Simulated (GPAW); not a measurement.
# Hf2CCl2 MXene monolayer in an electric field, part 2 of 2

Aim: the dipole that a field along the normal induces in Hf2CCl2 MXene monolayer.

GPAW 26.7.0; GPAW, PAW setups; layer in a repeated cell with vacuum, relaxation of atoms and in-plane cell (the session's first sound run).

So far. Step 5 (In a field): The dipole is now -0.0396 e Å, against 2.1e-4 in the run without a field.

### Step 8. In a field

run.py reads:

```python
import json
import numpy as np
from ase import Atoms
from gpaw import GPAW, PW
from gpaw.external import ConstantElectricField

slab = Atoms(
    ['Cl', 'Hf', 'C', 'Hf', 'Cl'],
    positions=[
        [-0.00000, 1.96813, 7.00000],
        [1.70444, 0.98406, 8.79013],
        [-0.00000, -0.00000, 9.95976],
        [-0.00000, 1.96813, 11.12939],
        [1.70444, 0.98406, 12.91952]],
    cell=[[3.40889, -0.0, 0.0], [-1.70444, 2.95218, 0.0], [0.0, 0.0, 19.9195]],
    pbc=[True, True, False])

slab.calc = GPAW(mode=PW(500), xc='PBE', kpts={'size': (12, 12, 1), 'gamma': True},
                 occupations={'name': 'fermi-dirac', 'width': 0.05}, nbands='160%',
                 convergence={'density': 1e-05}, maxiter=200,
                 poissonsolver={'dipolelayer': 'xy'},
                 external=ConstantElectricField(0.1, [0, 0, 1]),
                 symmetry={'tolerance': 1e-3}, txt='slab.txt')
result = {}
energy = slab.get_potential_energy()
fermi = slab.calc.get_fermi_level()
v = slab.calc.get_electrostatic_potential().mean((0, 1)) - fermi
n = slab.calc.get_pseudo_density().mean((0, 1))
L = slab.cell[2, 2]
z = np.arange(len(v)) * L / len(v)
low, high = slab.positions[:, 2].min(), slab.positions[:, 2].max()
below, above = np.interp([low - 4.8, high + 4.8], z, v)
slopes = [np.interp(x, z, np.gradient(v, z)) for x in (low - 4.8, high + 4.8)]
eps = np.array([[slab.calc.get_eigenvalues(k, s) for k in range(len(slab.calc.get_ibz_k_points()))]
                for s in range(slab.calc.get_number_of_spins())]) - fermi
top, bottom = eps[eps < 0].max(), eps[eps > 0].min()
dipole = slab.get_dipole_moment()[2]
print(f'energy {energy:.4f} eV, Fermi level {fermi:.4f} eV, dipole {dipole:.5f} e A')
print(f'potential 4.8 A off the faces, from the Fermi level: lower {below:.4f} eV, upper {above:.4f} eV')
print(f'slope of the potential there: lower {slopes[0]:.5f}, upper {slopes[1]:.5f} eV/A')
print(f'nearest levels on the mesh: {top:.4f} and {bottom:.4f} eV')
print('magnetic moment', round(slab.get_magnetic_moment(), 3))
result.update(energy=energy, fermi=fermi, dipole=dipole, below=below, above=above, slopes=slopes, edges=[top, bottom],
              z=z.tolist(), v=v.tolist(), n=n.tolist(), positions=slab.positions.tolist(),
              forces=slab.get_forces(apply_constraint=False).tolist(), moments=slab.get_magnetic_moments().tolist())
json.dump(result, open('result.json', 'w'))
```

Launch:

```sh
$ OMP_NUM_THREADS=1 OPENBLAS_NUM_THREADS=1 python run.py
```

It took 2.4 min on 1 thread of AMD EPYC 9R14 (Zen 4), shared host; peak memory 0.56 GiB.

Table of electrostatic potential energy of an electron (without an applied field's), less the Fermi level, planar mean by z:

```
z (Å)  electrostatic potential energy of an electron (without an applied field's), less the Fermi level, planar mean (eV)
  0.0                                                                                                                3.90
  0.5                                                                                                                4.26
  1.0                                                                                                                4.26
  1.5                                                                                                                4.26
  2.0                                                                                                                4.26
  2.5                                                                                                                4.26
  3.0                                                                                                                4.26
  3.5                                                                                                                4.26
  4.0                                                                                                                4.26
  4.5                                                                                                                4.25
  5.0                                                                                                                4.21
  5.5                                                                                                                3.99
  6.0                                                                                                                2.74
  6.5                                                                                                               -3.74
  7.0                                                                                                               -16.9
  7.5                                                                                                               -6.31
  8.0                                                                                                               -5.87
  8.5                                                                                                               -16.5
  9.0                                                                                                               -18.0
  9.5                                                                                                               -8.83
 10.0                                                                                                               -11.3
 10.5                                                                                                               -9.70
 11.0                                                                                                               -19.6
 11.5                                                                                                               -14.9
 12.0                                                                                                               -5.37
 12.5                                                                                                               -8.44
 13.0                                                                                                               -16.8
 13.5                                                                                                               -2.56
 14.0                                                                                                                2.43
 14.5                                                                                                                3.35
 15.0                                                                                                                3.51
 15.5                                                                                                                3.54
 16.0                                                                                                                3.55
 16.5                                                                                                                3.55
 17.0                                                                                                                3.55
 17.5                                                                                                                3.55
 18.0                                                                                                                3.55
 18.5                                                                                                                3.55
 19.0                                                                                                                3.55
 19.5                                                                                                                3.56
```

The dipole is now 0.0396 e Å, against 2.1e-4 in the run without a field.

### Step 9. Field on

run.py, as its differences from that of step 8:

```diff
@@ -21,3 +21,3 @@
                  poissonsolver={'dipolelayer': 'xy'},
-                 external=ConstantElectricField(0.1, [0, 0, 1]),
+                 external=ConstantElectricField(0.2, [0, 0, 1]),
                  symmetry={'tolerance': 1e-3}, txt='slab.txt')
```

Wall time 2.6 min (1 thread); peak memory 0.57 GiB.

The dipole is now 0.0793 e Å, against 2.1e-4 in the run without a field.

### Step 10. Field on

run.py, as its differences from that of step 9:

```diff
@@ -21,3 +21,3 @@
                  poissonsolver={'dipolelayer': 'xy'},
-                 external=ConstantElectricField(0.2, [0, 0, 1]),
+                 external=ConstantElectricField(0.3, [0, 0, 1]),
                  symmetry={'tolerance': 1e-3}, txt='slab.txt')
```

Run time: 2.5 min. Hardware: 1 thread; peak memory 0.56 GiB.

The electrostatic potential energy of an electron (without an applied field's), less the Fermi level, planar mean by z:

```
z (Å)  electrostatic potential energy of an electron (without an applied field's), less the Fermi level, planar mean (eV)
  0.0                                                                                                                3.91
  0.5                                                                                                                4.98
  1.0                                                                                                                4.98
  1.5                                                                                                                4.98
  2.0                                                                                                                4.98
  2.5                                                                                                                4.98
  3.0                                                                                                                4.98
  3.5                                                                                                                4.98
  4.0                                                                                                                4.98
  4.5                                                                                                                4.97
  5.0                                                                                                                4.92
  5.5                                                                                                                4.69
  6.0                                                                                                                3.42
  6.5                                                                                                               -3.12
  7.0                                                                                                               -16.4
  7.5                                                                                                               -5.87
  8.0                                                                                                               -5.51
  8.5                                                                                                               -16.3
  9.0                                                                                                               -17.9
  9.5                                                                                                               -8.74
 10.0                                                                                                               -11.3
 10.5                                                                                                               -9.81
 11.0                                                                                                               -19.8
 11.5                                                                                                               -15.2
 12.0                                                                                                               -5.74
 12.5                                                                                                               -8.90
 13.0                                                                                                               -17.3
 13.5                                                                                                               -3.19
 14.0                                                                                                                1.75
 14.5                                                                                                                2.65
 15.0                                                                                                                2.81
 15.5                                                                                                                2.83
 16.0                                                                                                                2.84
 16.5                                                                                                                2.84
 17.0                                                                                                                2.84
 17.5                                                                                                                2.84
 18.0                                                                                                                2.84
 18.5                                                                                                                2.84
 19.0                                                                                                                2.84
 19.5                                                                                                                2.89
```

The dipole is now 0.119 e Å, against 2.1e-4 in the run without a field.

### Step 11. The series

The members are put on one axis.

This step: induced dipole against applied field (GPAW 26.7.0).

Dipole along the normal against field:

```
field (V/Å)  dipole along the normal (e·Å)
     -0.200                        -0.0793
     -0.100                        -0.0396
     -0.050                        -0.0198
      0.000                         2.1e-4
      0.050                         0.0198
      0.100                         0.0396
      0.200                         0.0793
      0.300                          0.119
```

### Step 12. A changed run

One more run, with changed settings.

This step: GPAW, PAW setups; slab in vacuum (GPAW 26.7.0).

run.py, as its differences from that of step 10:

```diff
@@ -4,3 +4,2 @@
 from gpaw import GPAW, PW
-from gpaw.external import ConstantElectricField
 
@@ -15,3 +14,3 @@
     cell=[[3.40889, -0.0, 0.0], [-1.70444, 2.95218, 0.0], [0.0, 0.0, 19.9195]],
-    pbc=[True, True, False])
+    pbc=[True, True, True])
 
@@ -19,5 +18,4 @@
                  occupations={'name': 'fermi-dirac', 'width': 0.05}, nbands='160%',
-                 convergence={'density': 1e-05}, maxiter=200,
+                 convergence={'density': 1e-05}, maxiter=50,
                  poissonsolver={'dipolelayer': 'xy'},
-                 external=ConstantElectricField(0.3, [0, 0, 1]),
                  symmetry={'tolerance': 1e-3}, txt='slab.txt')
```

Elapsed: 0.94 s, on 1 thread; peak memory 0.15 GiB.

The input was rejected at the start.

The fault put into the input: a dipole layer in a cell that repeats along the normal (pbc_z = true).

### Step 13. Outcome

| Quantity | Value |
| --- | --- |
| work function, upper and lower face | 3.901 and 3.907 eV |
| dipole along the normal | 2.1e-4 e Å, near the numerical noise |
| induced dipole per field | 0.396 e Å per V/Å |
| out-of-plane polarisability per area, α/(ε0 A) | 7.13 Å |

**Reading.** The field induces 0.396 e Å per V/Å, a polarisable thickness α/(ε0 A) of 7.13 Å beside 5.92 Å between the outermost nuclei. A perfect conductor would give the distance between its two image planes; a dielectric of thickness t gives t(1 - 1/ε). The induced dipole is linear in the field over this range. The starting lattice was a guess from atomic radii; the relaxation moved it by 4 %. The small printed dipole stands for a step of -3.7 meV from the lower to the upper face, and the probes find -6.0 meV; values this small are near the numerical noise of both. The layer's cell and atoms come from the relaxation; spin-orbit coupling and temperature are left out.

[Logs are printed without paths, hosts, clocks, repeated set-up lines and the standing remarks that a program may print on its own settings, such as how far it seeks lower states.]

[Hosts, paths, dates, database ids (printed as entryN), source tags and the programs' standing remarks are cut or masked in the printed files.]
